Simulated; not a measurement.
# From contact to tunnelling in a linear K chain

How fast does the current decay across a gap in a linear K chain?

Calculated with an electronic-structure code; DFT PBE, plane waves, PAW; relaxation of a chain's period, in the first sound run; inputs show where later runs differ.

**1. Starting point**

The cell holds 1 atom: 1 K. Cell: a = 12.000 Å, b = 12.000 Å, c = 3.776 Å, α = 90.0°, β = 90.0°, γ = 90.0°. Vacuum lies along a and b. The structure's axis is c.

**2. Relaxation of atoms and period**

Band widths follow the bond lengths, so the chain is relaxed first. The atoms and the third cell vector are free; the box across stays fixed as vacuum. Moments are seeded so that a magnetic state can form if it lies lower. A Fermi-Dirac smearing is set since the result may be a metal. The pressure printed is a third of the stress's trace over the whole box, vacuum included; only the stress along the axis is relaxed.

input.yaml

```yaml
crystal:
  lattice:
    - [12.0, 0.0, 0.0]
    - [0.0, 12.0, 0.0]
    - [0.0, 0.0, 3.7758]
  atoms:
    - { symbol: K, position: [0.5, 0.5, 0.0], spin: 0.5 }
magnetization:
  spin_polarized: true
kpoints:
  mp_grid: { grid: [1, 1, 22] }
scf:
  occupations: { method: fermi_dirac, width: 0.05 }
hamiltonian:
  xc: pbe
relax:
  cell: { fix: [a, b, alpha, beta, gamma] }
  max_steps: 60
```

Command:

```bash
$ dft run input.yaml --threads 8 --pin off --max-ram 16384MiB --backend cpu --events-out ev --progress --plain --runs-dir out
```

Numbers of over 12 decimals in the logs are rounded to 6 here.

Output:

```text
Engine: dft, aarch64-unknown-linux-gnu
Pseudopotentials: kind: paw
Pseudopotential: K, paw, valence charge 9, recommended cutoff 420 eV (normal), K.paw
Functional definition: PBE
  parameter kappa = 0.804
  parameter beta = 0.066725
  exchange = pbe_x(kappa = kappa, mu = beta*pi^2/3)
  correlation = pbe_c(beta = beta)
Crystal: 1 atoms, lattice volume = 543.715 Å³
Basis set: ecut = 420 eV, 10621 PW (Γ), exchange–correlation on 162×162×54 points (8 copies of the dense FFT grid, shifted against one another)
Bands: 9, of which v1, the nominal top of the filled ones, is band 5 counted from 1 (4 counted from 0)
Symmetry: 16 space group operations
Space group: P4/mmm (ITA 123), of the structure as read, at distance tolerance 8.2e-5 Å
Magnetic group: BNS 123.339 (UNI 999), of the structure as read, at distance tolerance 8.2e-5 Å
k-points: 12 of 22
Non-local potential: K, projectors of the file, l = 0: 3, l = 1: 2, l = 2: 2
PAW form: soft (Blöchl's): semilocal exchange-correlation on the pseudo side does not see the compensation charge
PAW one-centre angular grid: K, 110 points (default); XC on 64 Gauss nodes
Initial density: superposition of atomic densities (neutral atoms: chi_scale 0, normalization atom)
Starting moments: Σ|m| = 0.5 μB on 1 of 1 site
Initial wavefunctions: pseudopotential atomic-orbital guess
Functional: x = pbe(κ = 0.804, μ = 0.219515), c = pbe(β = 0.066725)
iter 1 solved again at ethr=2.82e-4 eV; its pass at ethr=3.10e-3 eV (dr2=2.54e-2 eV) is discarded
SCF iter   1: F=—  HF=-1537.203467 eV  |F-HF|=—  |Δ(HF+E_count)|=         —  Δρ=4.96e-3 (↑4.96e-3 ↓4.21e-3)  dr2=2.98e-2  dr2_m=1.03e-1  M=0.019 μB ∫|m|=0.030 μB  β_m=0.30  ethr=2.82e-4  ⟨swp⟩=1.1  Hψ=2407  notcnv=0
eigensolver tolerance schedule calibrated: the retry pair's looser diagonalisation under-reported the residual by θ = 0.15 (0.14/decade); ethr = c·dr2/N_el runs at the constant in force after the calibration composes with the one it found (an armed cap, an earlier calibration), c = 4.9e-2
preconditioner: auto → Resta (q_TF=auto, 1.377 Å⁻¹)  ε∞=1.4  [insulator: Δε(μ)=0.190 eV  Ē_g=2.577 eV  σ=0.050 eV  W_gap=0.74  n_scr=20 (ndim 8)  ℏωp=1.6 eV  f_vac=0.676  D(μ)=0.51/eV (n_scr^D=0)  ε∞_Penn≈1.4  vacuum switching on, ρ_ref=4.8e-4 e/Å³]
spin=Collinear: Resta preconditioning applied to the charge; magnetization (m = ρ↑ − ρ↓) channel mixes plain (no charge-response kernel on spin).
SCF iter   2: F=—  HF=-1537.232631 eV  |F-HF|=—  |Δ(HF+E_count)|=   2.92e-2  Δρ=3.45e-3 (↑3.45e-3 ↓3.08e-3)  dr2=1.51e-2  dr2_m=5.22e-2  M=0.014 μB ∫|m|=0.022 μB  β_m=0.30  ethr=1.62e-4  ⟨swp⟩=3.2  Hψ=385  notcnv=0
SCF iter   3: F=—  HF=-1537.249449 eV  |F-HF|=—  |Δ(HF+E_count)|=   1.68e-2  Δρ=2.43e-3 (↑2.18e-3 ↓2.43e-3)  dr2=7.68e-4  dr2_m=2.64e-2  M=0.010 μB ∫|m|=0.016 μB  β_m=0.30  ethr=8.19e-5  ⟨swp⟩=3.2  Hψ=489  notcnv=0
SCF iter   4: F=—  HF=-1537.256162 eV  |F-HF|=—  |Δ(HF+E_count)|=   6.71e-3  Δρ=1.64e-3 (↑1.63e-3 ↓1.64e-3)  dr2=2.19e-5  dr2_m=1.34e-2  M=0.007 μB ∫|m|=0.012 μB  β_m=0.30  ethr=4.18e-6  ⟨swp⟩=2.3  Hψ=378  notcnv=0
SCF iter   5: F=—  HF=-1537.259527 eV  |F-HF|=—  |Δ(HF+E_count)|=   3.37e-3  Δρ=1.17e-3 (↑1.17e-3 ↓1.17e-3)  dr2=8.30e-6  dr2_m=6.79e-3  M=0.005 μB ∫|m|=0.009 μB  β_m=0.30  ethr=1.19e-7  ⟨swp⟩=2.0  Hψ=327  notcnv=0
SCF iter   6: F=—  HF=-1537.261212 eV  |F-HF|=—  |Δ(HF+E_count)|=   1.69e-3  Δρ=8.33e-4 (↑8.33e-4 ↓8.31e-4)  dr2=2.63e-7  dr2_m=3.45e-3  M=0.004 μB ∫|m|=0.007 μB  β_m=0.30  ethr=4.52e-8  ⟨swp⟩=2.2  Hψ=334  notcnv=0
Mixer restart at iter 6: flushing history
spin-set hold released at iteration 6 (site moments contracting): the magnetisation degrees of freedom join the quasi-Newton model from the next iteration; the mixer history was flushed
SCF iter   7: F=—  HF=-1537.262055 eV  |F-HF|=—  |Δ(HF+E_count)|=   8.43e-4  Δρ=5.94e-4 (↑5.94e-4 ↓5.93e-4)  dr2=1.39e-7  dr2_m=1.76e-3  M=0.003 μB ∫|m|=0.005 μB  β_m=0.65  ethr=1.43e-9  ⟨swp⟩=3.1  Hψ=422  notcnv=0
SCF iter   8: F=—  HF=-1537.262918 eV  |F-HF|=—  |Δ(HF+E_count)|=   8.63e-4  Δρ=8.72e-6 (↑8.72e-6 ↓8.56e-6)  dr2=2.09e-9  dr2_m=3.72e-7  M=0.000 μB ∫|m|=0.001 μB  β_m=0.82  ethr=7.56e-10  ⟨swp⟩=3.9  Hψ=513  notcnv=0
SCF iter   9: F=—  HF=-1537.262960 eV  |F-HF|=—  |Δ(HF+E_count)|=   4.13e-5  Δρ=2.65e-6 (↑2.65e-6 ↓2.63e-6)  dr2=4.56e-9  dr2_m=3.46e-8  M=0.000 μB ∫|m|=0.000 μB  β_m=0.91  ethr=1.14e-11  ⟨swp⟩=4.4  Hψ=595  notcnv=0
SCF iter  10: F=—  HF=-1537.262960 eV  |F-HF|=—  |Δ(HF+E_count)|=   1.95e-7  Δρ=3.94e-7 (↑2.75e-7 ↓3.94e-7)  dr2=5.42e-10  dr2_m=5.53e-10  M=0.000 μB ∫|m|=0.000 μB  β_m=0.91  ethr=1.14e-11  ⟨swp⟩=3.5  Hψ=544  notcnv=0
SCF iter  11: F=—  HF=-1537.262960 eV  |F-HF|=—  |Δ(HF+E_count)|=   7.77e-9  Δρ=1.56e-7 (↑1.42e-7 ↓1.56e-7)  dr2=1.44e-11  dr2_m=1.09e-10  M=0.000 μB ∫|m|=0.000 μB  β_m=0.95  ethr=2.95e-12  ⟨swp⟩=2.7  Hψ=438  notcnv=0
SCF iter  12: F=-1537.262960 eV  HF=-1537.262960 eV  |F-HF|=1.43e-11  |Δ(HF+E_count)|=   1.90e-9  Δρ=3.12e-8 (↑3.12e-8 ↓2.36e-8)  dr2=7.14e-12  dr2_m=1.72e-12  M=0.000 μB ∫|m|=0.000 μB  ethr=1.00e-12  ⟨swp⟩=2.5  Hψ=434  notcnv=0
WARN: the starting moments were not kept: the SCF closed with an absolute magnetisation of 3.1e-6 μB, where they sum to 0.5 μB in size (1 site). That is at most 0.1 of that sum. Measured as dr2_m measures the in/out step, that magnetisation stands 5.6e-13 eV from none, at or under the dr2_threshold of 1.0e-7 eV: it is no larger than a step whose dr2_m would equal this threshold. The system may hold no moment; this SC [...]
SCF 1 converged in 12 iterations: F = -1537.262960 eV  dr2 = 7.14e-12
  greatest PAW one-centre occupation: 0.989 electrons in one spin orbital (limit 2), on the K atom at site 0 (counted from 0), in its partial waves of l = 0
relax step   1: F+E_penalty+E_count = -1537.26295990 eV  Δ(F+E_penalty+E_count) = +0.000e0 eV  max|allowed force component| = 0.000e0 eV/Å  Δτ_max = 0.0000 Å  P = +0.075 GPa  Ω = 543.715 Å³  fix = [a, b, alpha, beta, gamma]  reactions: a -0.010, b -0.010 GPa  (12 SCF iters, dr2 threshold 1.00e-7 eV, accepted)
Crystal: 1 atoms, lattice volume = 547.586 Å³
Basis set: ecut = 420 eV, 10717 PW (Γ), exchange–correlation on 162×162×54 points (8 copies of the dense FFT grid, shifted against one another)
Initial density: handed on by an earlier stage of this run
Starting moments: Σ|m| = 0.5 μB on 1 of 1 site; this step starts from the density that it was given
Initial wavefunctions: those handed on with the density
iter 1 solved again at ethr=7.84e-7 eV; its pass at ethr=3.10e-3 eV (dr2=7.05e-5 eV) is discarded
[...]
iter 6 did not close the SCF: its close was put off for a magnetic moment that had not settled (scf_convergence_deferred on its scf_iter line)
SCF iter   6: F=-1537.296380 eV  HF=-1537.296380 eV  |F-HF|=3.79e-10  |Δ(HF+E_count)|=   8.02e-9  Δρ=8.63e-8 (↑8.63e-8 ↓6.71e-8)  dr2=3.27e-11  dr2_m=2.71e-11  M=-0.000 μB ∫|m|=0.000 μB  β_m=0.96  ethr=1.06e-11  ⟨swp⟩=1.0  Hψ=625  notcnv=0
SCF iter   7: F=-1537.296380 eV  HF=-1537.296380 eV  |F-HF|=3.23e-11  |Δ(HF+E_count)|=  5.89e-10  Δρ=1.54e-8 (↑1.54e-8 ↓1.52e-8)  dr2=1.02e-13  dr2_m=1.23e-12  M=-0.000 μB ∫|m|=0.000 μB  ethr=1.00e-12  ⟨swp⟩=1.0  Hψ=636  notcnv=0
the starting moments were not kept: the SCF closed with an absolute magnetisation of 2.8e-6 μB, where they sum to 0.5 μB in size (1 site). That is at most 0.1 of that sum. Measured as dr2_m measures the in/out step, that magnetisation stands 4.9e-13 eV from none, at or under the dr2_threshold of 1.0e-7 eV: it is no larger than a step whose dr2_m would equal this threshold.
SCF 3 converged in 7 iterations: F = -1537.296380 eV  dr2 = 1.02e-13
relax step   3: F+E_penalty+E_count = -1537.29638044 eV  Δ(F+E_penalty+E_count) = -2.770e-2 eV  max|allowed force component| = 0.000e0 eV/Å  Δτ_max = 0.0000 Å  P = +0.031 GPa  Ω = 574.092 Å³  energy of the carried Pulay correction = -1.974e-5 eV  fix = [a, b, alpha, beta, gamma]  reactions: a -0.010, b -0.010 GPa  (7 SCF iters, dr2 threshold 1.00e-7 eV, accepted)
[...]
relax step   4: F+E_penalty+E_count = -1537.30753361 eV  Δ(F+E_penalty+E_count) = -1.115e-2 eV  max|allowed force component| = 0.000e0 eV/Å  Δτ_max = 0.0000 Å  P = +0.002 GPa  Ω = 600.399 Å³  energy of the carried Pulay correction = -3.648e-5 eV  fix = [a, b, alpha, beta, gamma]  reactions: a -0.010, b -0.010 GPa  (7 SCF iters, dr2 threshold 3.20e-8 eV, accepted)
[...]
relax step   5: F+E_penalty+E_count = -1537.30830416 eV  Δ(F+E_penalty+E_count) = -7.706e-4 eV  max|allowed force component| = 0.000e0 eV/Å  Δτ_max = 0.0000 Å  P = -0.005 GPa  Ω = 608.523 Å³  energy of the carried Pulay correction = -4.158e-5 eV  fix = [a, b, alpha, beta, gamma]  reactions: a -0.010, b -0.010 GPa  (6 SCF iters, accepted)
Basis set: ecut = 420 eV, 11871 PW (Γ), exchange–correlation on 162×162×60 points (8 copies of the dense FFT grid, shifted against one another)
Initial wavefunctions: pseudopotential atomic-orbital guess (no wavefunctions were taken with the density)
iter 1 solved again at ethr=1.41e-6 eV; its pass at ethr=3.10e-3 eV (dr2=1.27e-4 eV) is discarded
SCF iter   1: F=—  HF=-1537.308335 eV  |F-HF|=—  |Δ(HF+E_count)|=         —  Δρ=4.47e-6 (↑4.47e-6 ↓4.47e-6)  dr2=5.54e-8  dr2_m=4.12e-12  M=-0.000 μB ∫|m|=0.000 μB  β_m=0.30  ethr=1.41e-6  ⟨swp⟩=2.8  Hψ=2604  notcnv=0
eigensolver tolerance schedule: the retry pair's looser diagonalisation over-reported the residual by 2298.08 of it (diagonalisation noise at an unbounded share of the residual, at the tolerance the schedule requests for it); recorded, not acted on — ethr = c·dr2/N_el stays at c = 1.0e-1
preconditioner: auto → Resta (q_TF=auto, 1.352 Å⁻¹)  ε∞=1.4  [insulator: Δε(μ)=0.218 eV  Ē_g=2.369 eV  σ=0.050 eV  W_gap=0.80  n_scr=20 (ndim 8)  ℏωp=1.5 eV  f_vac=0.702  D(μ)=0.68/eV (n_scr^D=0)  ε∞_Penn≈1.4  vacuum switching on, ρ_ref=4.1e-4 e/Å³]
spin=Collinear: Resta preconditioning applied to the charge; magnetization (m = ρ↑ − ρ↓) channel mixes plain (no charge-response kernel on spin).
SCF iter   2: F=—  HF=-1537.308391 eV  |F-HF|=—  |Δ(HF+E_count)|=   5.55e-5  Δρ=3.17e-6 (↑3.17e-6 ↓3.17e-6)  dr2=2.70e-8  dr2_m=2.79e-12  M=-0.000 μB ∫|m|=0.000 μB  β_m=0.63  ethr=6.15e-10  ⟨swp⟩=2.9  Hψ=381  notcnv=0
SCF iter   3: F=—  HF=-1537.308404 eV  |F-HF|=—  |Δ(HF+E_count)|=   1.35e-5  Δρ=2.54e-7 (↑2.54e-7 ↓2.53e-7)  dr2=6.59e-10  dr2_m=3.52e-13  M=-0.000 μB ∫|m|=0.000 μB  β_m=0.62  ethr=3.00e-10  ⟨swp⟩=2.8  Hψ=428  notcnv=0
SCF iter   4: F=—  HF=-1537.308403 eV  |F-HF|=—  |Δ(HF+E_count)|=   1.20e-6  Δρ=1.16e-7 (↑1.16e-7 ↓1.16e-7)  dr2=8.94e-11  dr2_m=1.62e-13  M=-0.000 μB ∫|m|=0.000 μB  β_m=0.81  ethr=7.33e-12  ⟨swp⟩=3.3  Hψ=328  notcnv=0
SCF iter   5: F=-1537.308403 eV  HF=-1537.308403 eV  |F-HF|=4.55e-12  |Δ(HF+E_count)|=   2.42e-8  Δρ=6.17e-9 (↑4.59e-9 ↓6.17e-9)  dr2=1.47e-12  dr2_m=1.95e-14  M=-0.000 μB ∫|m|=0.000 μB  ethr=1.00e-12  ⟨swp⟩=3.6  Hψ=870  notcnv=0
the starting moments were not kept: the SCF closed with an absolute magnetisation of 4.0e-7 μB, where they sum to 0.5 μB in size (1 site). That is at most 0.1 of that sum. Measured as dr2_m measures the in/out step, that magnetisation stands 9.6e-15 eV from none, at or under the dr2_threshold of 1.0e-11 eV: it is no larger than a step whose dr2_m would equal this threshold.
SCF 6 converged in 5 iterations: F = -1537.308403 eV  dr2 = 1.47e-12
relax step   6: F+E_penalty+E_count = -1537.30840320 eV  Δ(F+E_penalty+E_count) = -9.904e-5 eV  max|allowed force component| = 0.000e0 eV/Å  Δτ_max = 0.0000 Å  P = -0.005 GPa  Ω = 608.523 Å³  fix = [a, b, alpha, beta, gamma]  reactions: a -0.010, b -0.010 GPa  stress off target by 5.24e-3 GPa on what of the cell is left free  SCF on the basis re-selected at this cell (its energy is not comparable with the rows above)  (5 SCF iters)
basis re-selected at this cell: Δ(F+E_penalty+E_count) = -9.904e-5 eV, ΔP = +0.000 GPa vs the last step (what re-selecting the basis moved, of the pressure what is left beyond the Pulay correction that the steps carried, after the strain that the cell walked since its last selection, with what the two solves' SCF thresholds leave and, on support functions, any second-order correction that the steps lacked; it is no measure of the basis error at this ecutwfc). The dense FFT grid was sized anew with the basis: this SCF ran on 81×81×30 points, the steps before it on 81×81×27, so part of this shift can come from that change (see relax.cell in the input reference). [rest of the remark cut]
SCF converged after 5 iterations
Magnetization: -0.0000 μB (4.5000 up, 4.5000 down)
Absolute magnetization: 0.0000 μB (∫|ρ↑−ρ↓|, with the PAW one-centre terms)
Spin contamination: 0.0000 ħ² per cell (⟨S²⟩ above its minimum at these occupations)
Per-site moments (μB) at R_I (Å): [(-1.207813779818957e-7, 1.743166)]
Free energy (F): -1537.308403 eV
Harris-Foulkes:  -1537.308403 eV  (|F-HF|=4.55e-12)
Internal energy: -1537.302158 eV  (E = F + TS)
E sigma→0 (E₀):  -1537.305281 eV
Entropy (-TS):   -0.006245 eV (-6.245 meV/atom)
Fermi energy:    -1.910710 eV
--- Per-component energies (eV) ---
  E_band       = -179.085066
  E_kinetic    = 251.503164
  E_local      = -1310.064122  (includes V_loc(G=0)·N_el)
  E_nonlocal   = 13.188912
  E_hartree    = 528.696350
  E_xc         = -133.090284
  E_vxc        = -162.148045  (∫ρ·V_xc dr)
  E_paw        = -781.885816  (= ΣΔE_a)
  E_vpaw       = -28.957670  (= ΣTr[D̂ρ^β])
  E_aug_tail   = -0.000003  (compensation charges beyond the density's cutoff)
  E_ewald      = -105.650359
  E_smearing   = -0.006245  (= −TS)
  E_closure    = -0.000000  (closes the sum)
  Σ components = -1537.308403   (vs F -1537.308403, Δ=0.00e0)
--- Forces (eV/Å), atoms counted from 1 ---
  atom   1  K      0.00000000     0.00000000     0.00000000
  max |Σ_I F_I| component: 1.26e-29 eV/Å
--- Stress (GPa, compression-positive) ---
       -0.009858       0.000000       0.000000
        0.000000      -0.009858       0.000000
        0.000000       0.000000       0.005238
  P = ⅓ Tr σ = -0.0048 GPa (-0.048 kbar)
--- Relaxed structure (5 steps of the walk, 5 accepted, 1 SCFs on fresh bases) ---
  F+E_penalty+E_count = -1537.30840320 eV   max|allowed force component| = 0.000e0 eV/Å   (the final SCF, on the basis selected at the relaxed cell)
  cell:  # Å, volume = 608.5233 Å³
    - [12.0, 0.0, 0.0]
    - [0.0, 12.0, 0.0]
    - [0.0, 0.0, 4.225856]
  atoms:
    - { symbol: K, position: [0.5, 0.5, 0.0] }
```

The job ended after 7.3 s (8 threads of Arm Neoverse V2, shared host; peak memory 0.81 GiB; 49 s of CPU time).

The steps of the relaxation:

| step | energy less that of the first step (eV) | largest force component (eV/Å) | pressure (GPa) | volume (Å³) |
| --- | --- | --- | --- | --- |
| 1 | 0.0000 | 0.0000 | 0.08 | 543.72 |
| 2 | -0.0057 | 0.0000 | 0.07 | 547.59 |
| 3 | -0.0334 | 0.0000 | 0.03 | 574.09 |
| 4 | -0.0446 | 0.0000 | 0.00 | 600.40 |
| 5 | -0.0453 | 0.0000 | -0.01 | 608.52 |
| 6* | -0.0454 | 0.0000 | 0.00 | 608.52 |

Relaxation steps marked * repeat the geometry before them on a plane-wave basis chosen anew for their cell, so energy and pressure can jump there.

| cell as run | before | after | change |
| --- | --- | --- | --- |
| c (Å) | 3.776 | 4.226 | +11.9 % |

Final coordinates:

```cif
data_structure
_symmetry_space_group_name_H-M 'P 1'
_symmetry_Int_Tables_number 1
_cell_length_a 12.0000
_cell_length_b 12.0000
_cell_length_c 4.2259
_cell_angle_alpha 90.000
_cell_angle_beta 90.000
_cell_angle_gamma 90.000
_cell_volume 608.52
loop_
_atom_site_label
_atom_site_type_symbol
_atom_site_fract_x
_atom_site_fract_y
_atom_site_fract_z
_atom_site_occupancy
K1 K 0.50000 0.50000 0.00000 1
```

This step gave:

| Property | Result |
| --- | --- |
| energy at zero smearing | -1537.3053 eV |
| cell length along the wire | 4.226 Å |

The cell's length comes to 4.226 Å with no moment.

(Continued in part 2 of 4.)

[Logs are printed without paths, hosts, clocks, repeated set-up lines and the standing remarks that a program may print on its own settings, such as how far it seeks lower states.]

[Hosts, paths, dates, database ids (printed as entryN), source tags and the programs' standing remarks are cut or masked in the printed files.]
